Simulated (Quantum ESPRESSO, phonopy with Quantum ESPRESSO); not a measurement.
**TlOs (Pm-3m): linear response and finite displacements**

Wanted: force constants of TlOs (Pm-3m) by two methods.

Calculated with Quantum ESPRESSO 7.5; DFT LDA, scalar-relativistic, plane waves, JTH PAW pseudopotentials.

The structure was built from a prototype and need not be the compound's stable phase.

### 1. Starting point

It takes space group Pm-3m (No. 221, cubic). Conventional cell: a = 3.447 Å, b = 3.447 Å, c = 3.447 Å, α = 90.00°, β = 90.00°, γ = 90.00°. Os has 8 Tl at 2.98 Å nearest. Tl has 8 Os at 2.98 Å nearest. Farther neighbours are not listed.

### 2. A probe with smearing

Before anything dear is run, a loose run with smearing shows whether this is a metal and how far the cell is from rest.

probe.in

```
 &control
    calculation='scf',
    prefix='x',
    outdir='./tmp',
    pseudo_dir='./pseudo',
    tprnfor=.true.,
    tstress=.true.,
    verbosity='high',
 /
 &system
    ibrav=1,
    celldm(1)=6.51327115,
    nat=2,
    ntyp=2,
    ecutwfc=40.0,
    ecutrho=200.0,
    occupations='smearing',
    smearing='gaussian',
    degauss=0.01,
 /
 &electrons
    conv_thr=1.0d-07,
    mixing_beta=0.7,
    electron_maxstep=100,
 /
ATOMIC_SPECIES
 Os    190.2300  Os.upf
 Tl    204.3800  Tl.upf
ATOMIC_POSITIONS crystal
 Os     0.000000000   0.000000000   0.000000000
 Tl     0.500000000   0.500000000   0.500000000
K_POINTS automatic
 6 6 6 0 0 0
```

Launch:

```console
OMP_NUM_THREADS=1 mpirun -n 4 pw.x -nk 4 -in probe.in > probe.out
```

The log of the run:

```text
[banners, grids, parts of the stress and lines that vanish by symmetry left out]
Program PWSCF v.7.5
     file Os.upf: wavefunction(s)  6S 0S 0P 0P 5D 0D renormalized
     file Tl.upf: wavefunction(s)  0S 6P 0P 5D 0D renormalized
[...]
kinetic-energy cutoff     =      40.0000  Ry
     charge density cutoff     =     200.0000  Ry
     scf convergence threshold =      1.0E-07
[...]
Exchange-correlation= SLA PW NOGX NOGC
                           (   1   4   0   0   0   0   0)
[...]
48 Sym. Ops., with inversion, found
[...]
(     0          1          0      )
                  (     0          0          1      )
[...]
(  0.0000000  1.0000000  0.0000000 )
                  (  0.0000000  0.0000000  1.0000000 )
[...]
(     0         -1          0      )
[...]
(  0.0000000 -1.0000000  0.0000000 )
[...]
(     0          0          1      )
                  (     1          0          0      )
[...]
( -1.0000000  0.0000000  0.0000000 )
                  (  0.0000000  1.0000000  0.0000000 )
[...]
number of k points=    20  Gaussian smearing, width (Ry)=  0.0100
[...]
End of self-consistent calculation
[...]
the Fermi energy is    12.3053 ev
!    total energy              =   -1492.88068634 Ry
[...]
convergence has been achieved in   7 iterations
[...]
atom    1 type  1   force =     0.00000000    0.00000000    0.00000000
     atom    2 type  2   force =     0.00000000    0.00000000    0.00000000
[...]
Total force =     0.000000     Total SCF correction =     0.000000
[...]
total   stress  (Ry/bohr**3)                   (kbar)     P=     -235.81
[...]
XML data file, charge density, pseudopotentials, collected wavefunctions

   JOB DONE.
```

Run time: 2.8 s. Hardware: 4 MPI ranks of Arm Neoverse V2, shared host.

This step gave:

* volume per atom: 20.47 Å³
* pressure: -23.58 GPa
* gap on the k-mesh: 0 eV

No gap opens on this mesh, so smearing is kept; the start stands at -24 GPa.

### 3. Relaxing the cell and atoms

The relaxation runs at a cutoff a fifth above that of the response, since stress converges more slowly with the basis than frequencies do. Forces and stress are brought to rest with tight thresholds.

relax.in

```
 &control
    calculation='vc-relax',
    prefix='x',
    outdir='./tmp',
    pseudo_dir='./pseudo',
    tprnfor=.true.,
    tstress=.true.,
    forc_conv_thr=2.0d-05,
    etot_conv_thr=1.0d-07,
    nstep=40,
 /
 &system
    ibrav=1,
    celldm(1)=6.51327115,
    nat=2,
    ntyp=2,
    ecutwfc=48,
    ecutrho=240.0,
    occupations='smearing',
    smearing='mv',
    degauss=0.02,
 /
 &electrons
    conv_thr=1.0d-11,
    mixing_beta=0.7,
    electron_maxstep=100,
 /
 &ions
 /
 &cell
    press_conv_thr=0.2,
 /
ATOMIC_SPECIES
 Os    190.2300  Os.upf
 Tl    204.3800  Tl.upf
ATOMIC_POSITIONS crystal
 Os     0.000000000   0.000000000   0.000000000
 Tl     0.500000000   0.500000000   0.500000000
K_POINTS automatic
 10 10 10 0 0 0
```

Launch:

```console
OMP_NUM_THREADS=1 mpirun -n 4 pw.x -nk 4 -in relax.in > relax.out
```

The log of the run:

```text
[banners, grids, parts of the stress and lines that vanish by symmetry left out]
[banner, memory and clock lines left out]
Program PWSCF v.7.5

[...]
kinetic-energy cutoff     =      48.0000  Ry
     charge density cutoff     =     240.0000  Ry
     scf convergence threshold =      1.0E-11
[...]
energy convergence thresh.=      1.0E-07
     force convergence thresh. =      2.0E-05
     press convergence thresh. =      2.0E-01
     Exchange-correlation= SLA PW NOGX NOGC
                           (   1   4   0   0   0   0   0)
[...]
48 Sym. Ops., with inversion, found
[...]
number of k points=    56  Marzari-Vanderbilt smearing, width (Ry)=  0.0200
[...]
End of self-consistent calculation
[...]
the Fermi energy is    12.3803 ev
!    total energy              =   -1492.87915164 Ry
[...]
convergence has been achieved in  10 iterations
[...]
atom    1 type  1   force =     0.00000000    0.00000000    0.00000000
     atom    2 type  2   force =     0.00000000    0.00000000    0.00000000
     Total force =     0.000000     Total SCF correction =     0.000000
[...]
total   stress  (Ry/bohr**3)                   (kbar)     P=     -233.98
[...]
number of bfgs steps    =   0
[...]
CELL_PARAMETERS (alat=  6.51327115)
[...]
ATOMIC_POSITIONS (crystal)
Os               0.0000000000        0.0000000000        0.0000000000
Tl               0.5000000000        0.5000000000        0.5000000000
[...]
New effective cutoffs (rho, wfc):  259.38   52.05
[...]
c_bands:  1 eigenvalues not converged
     c_bands:  1 eigenvalues not converged
     c_bands:  1 eigenvalues not converged
[...]
End of self-consistent calculation
[...]
the Fermi energy is    14.7032 ev
!    total energy              =   -1492.91856715 Ry
[...]
convergence has been achieved in  19 iterations
[...]
atom    1 type  1   force =     0.00000000    0.00000000    0.00000000
     atom    2 type  2   force =     0.00000000    0.00000000    0.00000000
     Total force =     0.000000     Total SCF correction =     0.000000
[...]
total   stress  (Ry/bohr**3)                   (kbar)     P=     -112.59
[...]
number of bfgs steps    =   1
[...]
CELL_PARAMETERS (alat=  6.51327115)
[...]
ATOMIC_POSITIONS (crystal)
Os               0.0000000000        0.0000000000        0.0000000000
Tl               0.5000000000        0.5000000000        0.5000000000
[...]
New effective cutoffs (rho, wfc):  277.40   55.66
[...]
c_bands:  1 eigenvalues not converged
[...]
End of self-consistent calculation
[...]
the Fermi energy is    16.8665 ev
!    total energy              =   -1492.92249641 Ry
[...]
convergence has been achieved in  24 iterations
[...]
atom    1 type  1   force =     0.00000000    0.00000000    0.00000000
     atom    2 type  2   force =     0.00000000    0.00000000    0.00000000
     Total force =     0.000000     Total SCF correction =     0.000000
[...]
total   stress  (Ry/bohr**3)                   (kbar)     P=       84.45
[...]
number of bfgs steps    =   2
[...]
CELL_PARAMETERS (alat=  6.51327115)
[...]
ATOMIC_POSITIONS (crystal)
[...]
New effective cutoffs (rho, wfc):  269.75   54.13
[...]
total   stress  (Ry/bohr**3)                   (kbar)     P=      -10.73
[...]
number of bfgs steps    =   3
[...]
CELL_PARAMETERS (alat=  6.51327115)
[...]
ATOMIC_POSITIONS (crystal)
[...]
New effective cutoffs (rho, wfc):  270.62   54.30
[...]
End of self-consistent calculation
[...]
the Fermi energy is    16.0428 ev
!    total energy              =   -1492.92478207 Ry
[...]
convergence has been achieved in  18 iterations
[...]
atom    1 type  1   force =     0.00000000    0.00000000    0.00000000
     atom    2 type  2   force =     0.00000000    0.00000000    0.00000000
     Total force =     0.000000     Total SCF correction =     0.000000
[...]
total   stress  (Ry/bohr**3)                   (kbar)     P=       -0.83
[...]
number of bfgs steps    =   4
[...]
CELL_PARAMETERS (alat=  6.51327115)
[...]
ATOMIC_POSITIONS (crystal)
[...]
New effective cutoffs (rho, wfc):  270.69   54.32
[...]
End of self-consistent calculation
[...]
the Fermi energy is    16.0516 ev
!    total energy              =   -1492.92478232 Ry
[...]
convergence has been achieved in  20 iterations
[...]
atom    1 type  1   force =     0.00000000    0.00000000    0.00000000
     atom    2 type  2   force =     0.00000000    0.00000000    0.00000000
     Total force =     0.000000     Total SCF correction =     0.000000
[...]
total   stress  (Ry/bohr**3)                   (kbar)     P=        0.01
[...]
number of bfgs steps    =   5
[...]
small trust_radius: resetting bfgs history
[...]
CELL_PARAMETERS (alat=  6.51327115)
[...]
ATOMIC_POSITIONS (crystal)
[...]
New effective cutoffs (rho, wfc):  270.69   54.32
[...]
End of self-consistent calculation
[...]
the Fermi energy is    16.0515 ev
!    total energy              =   -1492.92478232 Ry
[...]
convergence has been achieved in  10 iterations
[...]
atom    1 type  1   force =     0.00000000    0.00000000    0.00000000
     atom    2 type  2   force =     0.00000000    0.00000000    0.00000000
     Total force =     0.000000     Total SCF correction =     0.000000
[...]
total   stress  (Ry/bohr**3)                   (kbar)     P=        0.00
[...]
bfgs converged in   7 scf cycles and   6 bfgs steps
[...]
End of BFGS Geometry Optimization
     Final enthalpy           =   -1492.9247823231 Ry
     File ./tmp/x.bfgs deleted, as requested
[...]
CELL_PARAMETERS (alat=  6.51327115)
[...]
ATOMIC_POSITIONS (crystal)
Os               0.0000000000        0.0000000000        0.0000000000
Tl               0.5000000000        0.5000000000        0.5000000000
[...]
Final scf calculation at the relaxed structure.
[...]
kinetic-energy cutoff     =      48.0000  Ry
     charge density cutoff     =     240.0000  Ry
     scf convergence threshold =      1.0E-13
[...]
press convergence thresh. =      2.0E-01
     Exchange-correlation= SLA PW NOGX NOGC
                           (   1   4   0   0   0   0   0)
[...]
48 Sym. Ops., with inversion, found
[...]
number of k points=    56  Marzari-Vanderbilt smearing, width (Ry)=  0.0200
[...]
c_bands:  1 eigenvalues not converged
     c_bands:  1 eigenvalues not converged
[...]
End of self-consistent calculation
[...]
the Fermi energy is    16.0518 ev
!    total energy              =   -1492.92348400 Ry
[...]
convergence has been achieved in  14 iterations
[...]
atom    1 type  1   force =     0.00000000    0.00000000    0.00000000
     atom    2 type  2   force =     0.00000000    0.00000000    0.00000000
     Total force =     0.000000     Total SCF correction =     0.000000
[...]
total   stress  (Ry/bohr**3)                   (kbar)     P=        1.38
[...]
XML data file, charge density, pseudopotentials, collected wavefunctions
```

Run time: 67 s. Hardware: 4 MPI ranks.

The steps of the relaxation:

| step | energy less that of the first step (eV) | largest force (eV/Å) | pressure (GPa) | volume (Å³) |
| --- | --- | --- | --- | --- |
| 1 | 0.0000 | 0.0000 | -23.40 | 40.95 |
| 2 | -0.5363 | 0.0000 | -11.26 | 36.25 |
| 3 | -0.5897 | 0.0000 | 8.45 | 32.78 |
| 4 | -0.6202 | 0.0000 | -1.07 | 34.18 |
| 5 | -0.6208 | 0.0000 | -0.08 | 34.02 |
| 6 | -0.6208 | 0.0000 | 0.00 | 34.00 |
| 7 | -0.6208 | 0.0000 | 0.00 | 34.00 |
| 8 | -0.6032 | 0.0000 | 0.14 | 34.00 |

| conventional cell, symmetrised | before | after | change |
| --- | --- | --- | --- |
| a (Å) | 3.447 | 3.240 | -6.0 % |
| b (Å) | 3.447 | 3.240 | -6.0 % |
| c (Å) | 3.447 | 3.240 | -6.0 % |
| volume (Å³/atom) | 20.47 | 17.00 | -17.0 % |

Final coordinates:

```
CELL_PARAMETERS angstrom
3.23973 0.00000 0.00000
0.00000 3.23973 0.00000
0.00000 0.00000 3.23973
ATOMIC_POSITIONS crystal
Os 0.00000 0.00000 0.00000
Tl 0.50000 0.50000 0.50000
```

The last row of the table of steps is pw.x's closing run on a basis chosen anew for the final cell, so its energy can jump.

Read from the output:

- volume per atom: 17.00 Å³
- pressure: 0.1380 GPa

The volume changes by -17.0 % from the cell with which this run began.

### 4. Relaxing the cell and atoms

A variable-cell run keeps the plane waves of its start, so its end shows a stress on a fresh basis; a second run from that cell removes it.

relax.in, as its differences from that of step 3:

```diff
@@ -13,3 +13,3 @@
     ibrav=1,
-    celldm(1)=6.51327115,
+    celldm(1)=6.12220543,
     nat=2,
```

The log of the run:

```text
[banners, grids, parts of the stress and lines that vanish by symmetry left out]
[banner, memory and clock lines left out]
Program PWSCF v.7.5

[...]
kinetic-energy cutoff     =      48.0000  Ry
     charge density cutoff     =     240.0000  Ry
     scf convergence threshold =      1.0E-11
[...]
energy convergence thresh.=      1.0E-07
     force convergence thresh. =      2.0E-05
     press convergence thresh. =      2.0E-01
     Exchange-correlation= SLA PW NOGX NOGC
                           (   1   4   0   0   0   0   0)
[...]
48 Sym. Ops., with inversion, found
[...]
number of k points=    56  Marzari-Vanderbilt smearing, width (Ry)=  0.0200
[...]
c_bands:  2 eigenvalues not converged
[...]
End of self-consistent calculation
[...]
the Fermi energy is    16.0518 ev
[...]
48 Sym. Ops., with inversion, found
[...]
number of k points=    56  Marzari-Vanderbilt smearing, width (Ry)=  0.0200
[...]
c_bands:  1 eigenvalues not converged
     c_bands:  3 eigenvalues not converged
     c_bands:  1 eigenvalues not converged
     c_bands:  1 eigenvalues not converged
     c_bands:  1 eigenvalues not converged
     c_bands:  1 eigenvalues not converged
     c_bands:  1 eigenvalues not converged
[...]
End of self-consistent calculation
[...]
the Fermi energy is    16.0375 ev
!    total energy              =   -1492.92348562 Ry
[...]
convergence has been achieved in  11 iterations
[...]
atom    1 type  1   force =     0.00000000    0.00000000    0.00000000
     atom    2 type  2   force =     0.00000000    0.00000000    0.00000000
     Total force =     0.000000     Total SCF correction =     0.000000
[...]
total   stress  (Ry/bohr**3)                   (kbar)     P=        0.03
[...]
XML data file, charge density, pseudopotentials, collected wavefunctions
```

Wall time 25 s (4 MPI ranks); 99 s of CPU time.

Little changed from the start: no atom moved by 0.005 Å and no cell edge by 0.1 %.

Read from the output:

```yaml
volume_per_atom: 17.01 Å³
pressure: 0.003000 GPa
```

### 5. Self-consistent run for the response

Perturbation theory inherits every error of the wavefunctions, so the threshold is set near the limit of the arithmetic. Smearing stays on, as the first look found no gap above 0.3 eV.

scf.in

```
 &control
    calculation='scf',
    prefix='x',
    outdir='./tmp',
    pseudo_dir='./pseudo',
    tprnfor=.true.,
    tstress=.true.,
 /
 &system
    ibrav=1,
    celldm(1)=6.12355061,
    nat=2,
    ntyp=2,
    ecutwfc=40.0,
    ecutrho=200.0,
    occupations='smearing',
    smearing='mv',
    degauss=0.02,
 /
 &electrons
    conv_thr=1.0d-12,
    mixing_beta=0.7,
    electron_maxstep=100,
 /
ATOMIC_SPECIES
 Os    190.2300  Os.upf
 Tl    204.3800  Tl.upf
ATOMIC_POSITIONS crystal
 Os     0.000000000   0.000000000   0.000000000
 Tl     0.500000000   0.500000000   0.500000000
K_POINTS automatic
 10 10 10 0 0 0
```

Launch:

```console
OMP_NUM_THREADS=1 mpirun -n 4 pw.x -nk 4 -in scf.in > scf.out
```

The log of the run:

```text
[banners, grids, parts of the stress and lines that vanish by symmetry left out]
[banner, memory and clock lines left out]
Program PWSCF v.7.5

[...]
kinetic-energy cutoff     =      40.0000  Ry
     charge density cutoff     =     200.0000  Ry
     scf convergence threshold =      1.0E-12
[...]
Exchange-correlation= SLA PW NOGX NOGC
                           (   1   4   0   0   0   0   0)
[...]
48 Sym. Ops., with inversion, found
[...]
number of k points=    56  Marzari-Vanderbilt smearing, width (Ry)=  0.0200
[...]
c_bands:  1 eigenvalues not converged
[...]
c_bands:  1 eigenvalues not converged
     c_bands:  1 eigenvalues not converged
[...]
End of self-consistent calculation
[...]
the Fermi energy is    16.0377 ev
!    total energy              =   -1492.92287429 Ry
[...]
convergence has been achieved in  11 iterations
[...]
atom    1 type  1   force =     0.00000000    0.00000000    0.00000000
     atom    2 type  2   force =     0.00000000    0.00000000    0.00000000
     Total force =     0.000000     Total SCF correction =     0.000000
[...]
total   stress  (Ry/bohr**3)                   (kbar)     P=       -1.19
[...]
XML data file, charge density, pseudopotentials, collected wavefunctions
```

Elapsed: 5.4 s, on 4 MPI ranks; 21 s of CPU time.

Numbers from this step:

- pressure: -0.119 GPa

The cell stands at -0.12 GPa, close enough for phonons.

[end of part 1 of 4]

[Host names and launcher messages were left out of these logs when they were recorded.]

[Logs are printed without paths, hosts, clocks, repeated set-up lines and the standing remarks that a program may print on its own settings, such as how far it seeks lower states.]

[Hosts, paths, dates, database ids (printed as entryN), source tags and the programs' standing remarks are cut or masked in the printed files.]
